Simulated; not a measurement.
# MoSi2As4 bilayer (AB) in a perpendicular field

Aim: how the MoSi2As4 bilayer (AB) screens a field along its normal, and what the field does to its bands. A positive field points along +c.

Calculated with an electronic-structure code; plane-wave DFT, PBE-D3(BJ), built-in PAW, in the first sound run; inputs show where later runs differ.

Most raw output is cut from this account.

### Step 1. The structure

The cell holds 14 atoms: 8 As, 4 Si and 2 Mo. Its edges and angles: a = 3.630 Å, b = 3.630 Å, c = 72.621 Å, α = 90.0°, β = 90.0°, γ = 120.0°. Regions: layer 1: MoSi2As4, 7 atoms (4 As, 2 Si and 1 Mo); layer 2: MoSi2As4, 7 atoms (4 As, 2 Si and 1 Mo). Vacuum lies along c.

### Step 2. Relaxation

The starting cell is a guess, so the in-plane lattice and the atoms are relaxed first, with the slab cut off from its images along the normal.

input.yaml

```yaml
crystal:
  lattice:
    - [3.63, 0.0, 0.0]
    - [-1.815, 3.1436722157, 0.0]
    - [0.0, 0.0, 72.6205228888]
  atoms:
    - { symbol: As, position: [0.0, 0.0, 0.3566484923] }
    - { symbol: Si, position: [0.3333333333, 0.6666666667, 0.3671409963] }
    - { symbol: As, position: [0.3333333333, 0.6666666667, 0.3978485692] }
    - { symbol: Mo, position: [0.0, 0.0, 0.4179965871] }
    - { symbol: As, position: [0.3333333333, 0.6666666667, 0.438144605] }
    - { symbol: Si, position: [0.3333333333, 0.6666666667, 0.4688521779] }
    - { symbol: As, position: [0.0, 0.0, 0.4793446819] }
    - { symbol: As, position: [0.3333333333, 0.6666666667, 0.5206553181] }
    - { symbol: Si, position: [0.6666666667, 0.3333333333, 0.5311478221] }
    - { symbol: As, position: [0.6666666667, 0.3333333333, 0.561855395] }
    - { symbol: Mo, position: [0.3333333333, 0.6666666667, 0.5820034129] }
    - { symbol: As, position: [0.6666666667, 0.3333333333, 0.6021514308] }
    - { symbol: Si, position: [0.6666666667, 0.3333333333, 0.6328590037] }
    - { symbol: As, position: [0.3333333333, 0.6666666667, 0.6433515077] }
  periodic: [true, true, false]
kpoints:
  mp_grid: { grid: [12, 12, 1] }
hamiltonian:
  xc: pbe
  dispersion: d3bj
scf:
  occupations: { method: fermi_dirac, width: 0.05 }
  convergence: { dr2_threshold: 1.0e-09 }
relax:
  f_tol: 0.004
  max_steps: 90
  cell: {}
output:
  write_potential: true
  write_density: true
  volumetric_format: npy
```

Run with:

```
$ dft run input.yaml --threads 4 --pin off --max-ram 12288MiB --backend cpu --events-out ev --progress --plain --runs-dir out
```

Elapsed: 8 min, on 4 threads of Intel Xeon Platinum 8375C at 2.90GHz (Ice Lake), shared host; peak memory 2.6 GiB.

Step by step:

```
step  energy less that of the first step (eV)  largest force component (eV/Å)  volume (Å³)
   1                                   0.0000                          3.1131       828.71
   2                                  -1.8668                          1.4572       822.68
   3                                  -2.3474                          0.4369       814.34
   4                                  -2.5666                          0.2103       809.67
   5                                  -2.7089                          0.1251       802.25
   6                                  -2.7707                          0.0874       796.37
   7                                  -2.7737                          0.1746       798.07
   8                                  -2.7773                          0.0225       796.07
   9                                  -2.7774                          0.0004       796.29
 10*                                  -2.7759                          0.0004       796.29
```

Relaxation steps marked * repeat the geometry before them on a plane-wave basis chosen anew for their cell, so energy and pressure can jump there.

The run keeps the 6 symmetry operations that it works with, so distortions that break them were not tested.

```
cell as run  before  after  change
      a (Å)   3.630  3.558  -2.0 %
      b (Å)   3.630  3.558  -2.0 %
```

The atoms that moved most (Å, along periodic axes as changes of fractional coordinates times the final cell, across vacuum about the mean position):

```csv
atom,dx,dy,dz,length
As1,0.000,0.000,-1.062,1.062
As14,0.000,0.000,1.062,1.062
Si2,0.000,0.000,-0.694,0.694
Si13,0.000,0.000,0.693,0.693
As3,0.000,0.000,-0.582,0.582
As12,0.000,0.000,0.582,0.582
Mo4,0.000,0.000,-0.544,0.544
Mo11,0.000,0.000,0.544,0.544
```

The lattice constant a goes from 3.630 to 3.558 Å.

### Step 3. Single point, field 0, start network

A sawtooth potential applies the field, turning back in the middle of the vacuum. With the dipole correction the typed value is the field outside the slab. The induced dipole is small, so the SCF threshold is tight.

The cell differs from the one that the last finished run ended in (c 72.621 → 40.945 Å).

input.yaml

```yaml
crystal:
  lattice:
    - [3.5582899548, 0.0, 0.0]
    - [-1.7791449774, 3.0815694949, 0.0]
    - [0.0, 0.0, 40.9449011942]
  atoms:
    - { symbol: As, position: [0.0, 0.0, 0.2198075887] }
    - { symbol: Si, position: [0.3333333333, 0.6666666667, 0.2474216805] }
    - { symbol: As, position: [0.3333333333, 0.6666666667, 0.3046106742] }
    - { symbol: Mo, position: [0.0, 0.0, 0.3412667822] }
    - { symbol: As, position: [0.3333333333, 0.6666666667, 0.3779422636] }
    - { symbol: Si, position: [0.3333333333, 0.6666666667, 0.435056818] }
    - { symbol: As, position: [0.0, 0.0, 0.4626702299] }
    - { symbol: As, position: [0.3333333333, 0.6666666667, 0.5373896156] }
    - { symbol: Si, position: [0.6666666667, 0.3333333333, 0.5649532468] }
    - { symbol: As, position: [0.6666666667, 0.3333333333, 0.6220808795] }
    - { symbol: Mo, position: [0.3333333333, 0.6666666667, 0.6587359439] }
    - { symbol: As, position: [0.6666666667, 0.3333333333, 0.6953900351] }
    - { symbol: Si, position: [0.6666666667, 0.3333333333, 0.7525780509] }
    - { symbol: As, position: [0.3333333333, 0.6666666667, 0.7801924113] }
kpoints:
  mp_grid: { grid: [18, 18, 1] }
  band_path:
    path: [[0, 0, 0], [0.5, 0, 0], [0.33333333, 0.33333333, 0], [0, 0, 0]]
    npoints: 16
hamiltonian:
  xc: pbe
  dispersion: d3bj
scf:
  occupations: { method: fermi_dirac, width: 0.02585 }
  convergence: { dr2_threshold: 1.0e-10 }
efield:
  axis: 3
  dipole_correction: true
  ramp_position: 0.97
  ramp_width: 0.06
  amplitude: 0
output:
  dos: { projected: true, e_range: [-6, 5] }
  bader: true
  write_potential: true
  write_density: true
  volumetric_format: npy
  elf: true
```

The job ended after 2 min (4 threads; peak memory 2.6 GiB).

This step gave:

- dipole along the normal: -0.002420 e·Å
- gap along the path: 0.6471 eV
- smallest direct gap along the path: 0.7997 eV
- step between the vacuum levels: 0.03994 eV
- ionisation energy, upper face: 4.794 eV
- electron affinity, upper face: 4.147 eV
- ionisation energy, lower face: 4.754 eV
- gap, the smaller of path and mesh: 0.6471 eV

Running mean over a fixed 2.7 Å (it still follows the layers) of the planar mean; the ramp of the sawtooth is left out. The electron's electrostatic potential energy less the Fermi level by z:

z (Å), electron's electrostatic potential energy less the Fermi level (eV) and a bar from the least value:
```
        4       4.44 ##############################
        5       4.43 ##############################
        6       4.38 ##############################
        7       3.50 ############################
        8       0.65 #####################
        9      -4.41 #########
       10      -5.42 #######
       11      -4.03 ##########
       12      -2.16 ##############
       13      -6.79 ####
       14      -8.37 
       15      -6.55 ####
       16      -2.11 ###############
       17      -4.20 ##########
       18      -5.53 #######
       19      -4.23 ##########
       20      -0.06 ###################
       21      -0.13 ###################
       22      -4.44 #########
       23      -5.41 #######
       24      -4.01 ##########
       25      -2.12 ###############
       26      -6.77 ####
       27      -8.33 
       28      -6.52 ####
       29      -2.04 ###############
       30      -4.15 ##########
       31      -5.46 #######
       32      -4.12 ##########
       33       0.90 ######################
       34       3.67 ############################
       35       4.43 ##############################
       36       4.48 ##############################
       37       4.48 ##############################
```

The density of states has structure finer than the step of the table below, so its rows give means over 0.2 eV, whole bins alone (the curve runs from -6 to 2.33 eV). Peaks (eV: height): -4.81: 13.4, -2.88: 15.5, -2.58: 16.8, -2.31: 17.5, -2.06: 16.9, -1.95: 14.7, -1.67: 15.0.

Table of density of states by energy, zero at the Fermi level of the run, which the smearing sets inside the gap; means over each step:

energy (eV), density of states (states/eV a cell) and a bar:
```
     -5.8        1.3 ###
     -5.6        1.7 ####
     -5.4        8.8 ####################
     -5.2        6.5 ###############
     -5.0        6.6 ###############
     -4.8        9.5 #####################
     -4.6        6.6 ###############
     -4.4        7.1 ################
     -4.2        7.7 #################
     -4.0        6.6 ###############
     -3.8        7.5 #################
     -3.6        8.0 ##################
     -3.4        9.3 #####################
     -3.2        7.6 #################
     -3.0       11.5 ##########################
     -2.8       12.4 ############################
     -2.6       12.6 ############################
     -2.4       13.4 ##############################
     -2.2       10.3 #######################
     -2.0       13.3 ##############################
     -1.8       11.2 #########################
     -1.6       12.3 ############################
     -1.4        5.6 #############
     -1.2        8.9 ####################
     -1.0        8.1 ##################
     -0.8        4.4 ##########
     -0.6        1.8 ####
     -0.4        0.5 #
     -0.2        0.0 
      0.0        0.0 
      0.2        0.0 
      0.4        1.9 ####
      0.6        3.4 ########
      0.8        5.7 #############
      1.0        9.1 ####################
      1.2       10.2 #######################
      1.4        9.6 ######################
      1.6       10.3 #######################
      1.8        9.7 ######################
      2.0        9.8 ######################
      2.2       10.0 ######################
```

Projected DOS per atom over height of the atomic layer and energy from the Fermi level. Layers: As Si As Mo As Si As As Si As Mo As Si As from below.

Ten even steps from '_' (0.00 states/eV) to '@' (2.51 states/eV), each cell a mean:
```
::::::==::::::::::::==::::::
..::::++::::..::::::++::::..
::::::++............**..::::
......@@............@@..____
______==____________==______
______..____________________
____________________________
______..____________..______
____..**..________..**..____
..__..##..__....__..**..__..
::__::++--..----..--**--..::
--..==**--..----..--**==..--
++::--**--..----..--++--::++
==::--==::::====::::==--::==
::::::::::..----..::::::..::
::..::--::..::::..::--::..::
......::....::::....::......
....::--::........::::::....
..::::::::....::..::::--::..
....::..::........::..::....
........::::::..::..........
____________________________
```
Columns: height of the atomic layer (Å) from 9 to 31.9 (not evenly spaced); rows upwards: energy from the Fermi level (eV) from -5.96 to 2.32.

The electronic bands at the labelled points (eV, zero at the Fermi level of the run, which the smearing sets inside the gap):

```csv
point,band 79,band 80,band 81,band 82,band 83,band 84,band 85,band 86
Γ,-0.81,-0.81,-0.78,-0.32,2.33,2.33,2.38,2.38
halfway,-1.78,-1.55,-1.15,-1.10,1.05,1.29,1.36,1.72
M,-1.60,-1.56,-0.92,-0.88,0.86,0.92,1.02,1.06
halfway,-1.80,-1.65,-0.86,-0.82,0.53,0.61,0.84,0.89
K,-1.42,-1.38,-0.52,-0.47,0.33,0.37,0.63,0.69
halfway,-1.64,-1.53,-1.20,-1.16,1.22,1.31,1.47,1.54
Γ,-0.81,-0.81,-0.78,-0.32,2.33,2.33,2.38,2.38
```

Valence density in the ca plane at fractional y = 0.667, with atoms of Si and As and Mo within 0.2 Å of it. It is the smooth field of the valence electrons, not physical close to the nuclei.

Ten steps, logarithmic in the rise over the least value, from '0' (0 e/Å³) to '9' (25 e/Å³), each cell a mean:
```
00000000000000000001111110000011112211110000
00000000000000000001121110000001112211100000
00000000000000000001111111000111111111111000
00000000000000000000112211111222211112222111
00000000000000000000012111222576321124664222
00000000000000000000011101223799521126996322
00000000000000000000011111223688421125886322
00000000000000000000112211112344211123443211
00000000000000000000111111101112111111211101
```
Columns run along c (16.0 Å, from fractional 0.04 to 0.43 of the cell), rows up along a (3.6 Å). Atoms in or near the plane, at fractional coordinates: Si at (0.25, 0.33), As at (0.30, 0.33), As at (0.38, 0.33).

Electrostatic potential energy in the ca plane at fractional y = 0.667, with atoms of Si and As and Mo within 0.2 Å of it. With pseudopotentials it is smooth inside the atoms' cores, unlike the true potential.

Values in eV, 5 rows by 16 columns, each cell a mean:
```
  0   3   8   7   2   1   5   0   5   5   0   5   0   3   7   9
  1   5   8   3   1   4   6   3   0   1   3   6   3   1   4   9
-11   7   6  -5  -5   6   8   4 -30 -23   6   8   5  -5  -4   8
-17   7   6  -1  -3   6   9   4 -35 -29   6   9   4  -1  -2   8
 -1   6   8  -3  -3   5   7   4 -11  -7   5   7   4  -4   0   9
```
Columns run along c (16.0 Å, from fractional 0.45 to 0.84 of the cell; values clipped at the 3rd and 97th percentile), rows up along a (3.6 Å). Atoms in or near the plane, at fractional coordinates: As at (0.54, 0.33), Mo at (0.66, 0.33), As at (0.78, 0.33).

ELF in the ca plane at fractional y = 0.667, with atoms of Si and As and Mo within 0.2 Å of it. It is the smooth field of the valence electrons, not physical close to the nuclei.

Ten even steps from '0' (0.01) to '9' (0.88), each cell a mean:
```
66677400123567644456775323577654446765321100
56677510012456554456776434677654445654210000
77666301345677643356774222477653346776554320
98642115777777631135642343246531136777778874
66420038874466520013324787423310025664479997
23310049852145410012227747722210014542259998
35310048862245420012226767622210024542269998
87531016886677521024433676334420125776689986
87654102666788642246763222367642246887677642
```
Columns run along c (16.0 Å, from fractional 0.45 to 0.84 of the cell), rows up along a (3.6 Å). Atoms in or near the plane, at fractional coordinates: As at (0.54, 0.33), Mo at (0.66, 0.33), As at (0.78, 0.33).

The gap is 0.65 eV, with the valence edge 4.79 eV and the conduction edge 4.15 eV under the upper vacuum level.

### Step 4. Single point, field 0.03 V/Å

Changes to input.yaml since step 3:

```diff
@@ -36,6 +36,4 @@
   ramp_width: 0.06
-  amplitude: 0
+  amplitude: 0.03
 output:
-  dos: { projected: true, e_range: [-6, 5] }
-  bader: true
   write_potential: true
@@ -43,2 +41 @@
   volumetric_format: npy
-  elf: true
```

It took 91 s on 4 threads; peak memory 2.3 GiB; 6 min of CPU time.

The dipole is 0.0411 e·Å, 0.0435 e·Å from its value without field, and the gap 0.631 eV.

### Step 5. Atoms held, field -0.03 V/Å

Changes to input.yaml since step 4:

```diff
@@ -36,3 +36,3 @@
   ramp_width: 0.06
-  amplitude: 0.03
+  amplitude: -0.03
 output:
```

The job ended after 82 s (4 threads; peak memory 2.3 GiB).

The dipole is -0.0460 e·Å, -0.0435 e·Å from its value without field, and the gap 0.663 eV.

### Step 6. Single point, field 0.15 V/Å

Changes to input.yaml since step 5:

```diff
@@ -36,3 +36,3 @@
   ramp_width: 0.06
-  amplitude: -0.03
+  amplitude: 0.15
 output:
```

It took 87 s on 4 threads; peak memory 2.3 GiB; 5.7 min of CPU time.

The dipole is 0.215 e·Å, 0.218 e·Å from its value without field, and the gap 0.558 eV.

### Step 7. Atoms held, field 0.25 V/Å

Changes to input.yaml since step 6:

```diff
@@ -36,3 +36,3 @@
   ramp_width: 0.06
-  amplitude: 0.15
+  amplitude: 0.25
 output:
```

Run time: 84 s. Hardware: 4 threads; peak memory 2.3 GiB.

The dipole is 0.361 e·Å, 0.363 e·Å from its value without field, and the gap 0.491 eV.

### Step 8. Atoms held, field -0.25 V/Å

Changes to input.yaml since step 7:

```diff
@@ -36,4 +36,6 @@
   ramp_width: 0.06
-  amplitude: 0.25
+  amplitude: -0.25
 output:
+  dos: { projected: true, e_range: [-6, 5] }
+  bader: true
   write_potential: true
@@ -41 +43,2 @@
   volumetric_format: npy
+  elf: true
```

Run time: 2.1 min. Hardware: 4 threads; peak memory 2.6 GiB.

The dipole is -0.365 e·Å, -0.363 e·Å from its value without field, and the gap 0.542 eV.

### Step 9. Response, atoms held

This step: plane-wave DFT, PBE-D3(BJ), built-in PAW; response to a field along the normal, atoms held.

The dipoles give the slope, and the difference of two potentials shows where the field is screened.

This step gave:

* equivalent conductor thickness p/(ε₀AE): 23.95 Å
* distance between the outer atoms: 22.94 Å

The dipole of the cell by applied field:

```
applied field (V/Å)  dipole of the cell (e·Å)
             -0.250                    -0.365
             -0.030                   -0.0460
              0.000                  -0.00242
              0.030                    0.0411
              0.150                     0.215
              0.250                     0.361
```

Local field over the applied field, running mean. From the potentials at -0.03 and 0.03 V/Å; running mean over 2.5 Å. The local field over applied field by z:

```csv
z (Å),local field over applied field
5,0.994
6,0.953
7,0.761
8,0.413
9,0.110
10,0.0529
11,0.0793
12,0.0681
13,0.0433
14,0.0308
15,0.0429
16,0.0663
17,0.0714
18,0.0448
19,0.0793
20,0.192
21,0.188
22,0.0744
23,0.0472
24,0.0740
25,0.0642
26,0.0417
27,0.0307
28,0.0444
29,0.0706
30,0.0775
31,0.0525
32,0.120
33,0.433
34,0.777
35,0.957
36,0.994
```

The induced electron density oscillates, so the rows of the table below give means over windows of 1 Å about each position, cut where the curve ends. Its maxima inside the range that stand out by 2 % of the span (Å: e/Å³ per V/Å): 8.0: 0.00358, 11.1: 4.9e-4, 12.4: 7.5e-4, 14.8: 2.9e-4, 16.2: 9.3e-5, 17.8: 0.00127, 21.0: 0.00170, 24.2: 4.4e-4, 25.3: 6.8e-4, 27.7: 3.4e-4, 29.1: 1.0e-4, 30.7: 0.00146. Its minima: 10.2: -0.00146, 11.8: -1.0e-4, 13.2: -3.4e-4, 15.6: -7.2e-4, 16.8: -4.0e-4, 19.9: -0.00169, 23.2: -0.00127, 24.7: -8.3e-5, 26.2: -2.6e-4, 28.6: -7.5e-4, 29.9: -4.9e-4, 33.0: -0.00358.

Electrons, planar mean, per unit field. Table of induced electron density by z; means over each step:

```
z (Å)  induced electron density (e/Å³ per V/Å)
    5                                   3.5e-5
    6                                   2.7e-4
    7                                  0.00153
    8                                  0.00297
    9                                   7.8e-4
   10                                  -6.8e-4
   11                                   1.4e-4
   12                                   3.0e-4
   13                                  -4.3e-5
   14                                   2.1e-5
   15                                  -4.2e-6
   16                                  -2.6e-4
   17                                  -4.4e-5
   18                                   5.6e-4
   19                                  -6.9e-4
   20                                 -0.00117
   21                                  0.00124
   22                                   6.3e-4
   23                                  -6.3e-4
   24                                   1.1e-4
   25                                   2.7e-4
   26                                  -2.2e-5
   27                                  -1.1e-5
   28                                  -3.9e-6
   29                                  -2.8e-4
   30                                  -6.9e-5
   31                                   5.9e-4
   32                                  -8.3e-4
   33                                 -0.00303
   34                                 -0.00141
   35                                  -2.4e-4
   36                                  -3.3e-5
```

The smaller of the gaps on the path and on the k-mesh, counted as 0 under 0.03 eV. Gap against applied field:

```
applied field (V/Å)  gap (eV)
             -0.250     0.542
             -0.030     0.663
              0.000     0.647
              0.030     0.631
              0.150     0.558
              0.250     0.491
```

By hand: between -0.03 and 0.03 V/Å the dipole changes by 0.08709 e·Å, a slope of 1.451 e·Å²/V. A perfect conductor of thickness t has p = ε₀AEt, so t = 180.95 × 1.451 / 10.965 = 23.95 Å (e/ε₀ = 180.95 V·Å, A in Å²).

The induced dipole is that of a conductor 23.95 Å thick.

(Part 1 of 2 ends here.)

[Logs are printed without paths, hosts, clocks, repeated set-up lines and the standing remarks that a program may print on its own settings, such as how far it seeks lower states.]

[Hosts, paths, dates, database ids (printed as entryN), source tags and the programs' standing remarks are cut or masked in the printed files.]

[Maps of the electrostatic potential energy from the program leave out the sawtooth potential of an applied field or a dipole correction, so their vacuum need not be flat; planar profiles and work functions include it.]

[The density of states shown here was stored with 400 of the rows of the run's finer table, so its peaks can read low, often by over a quarter, or be missed, and its means over a window can be off by a tenth or more.]
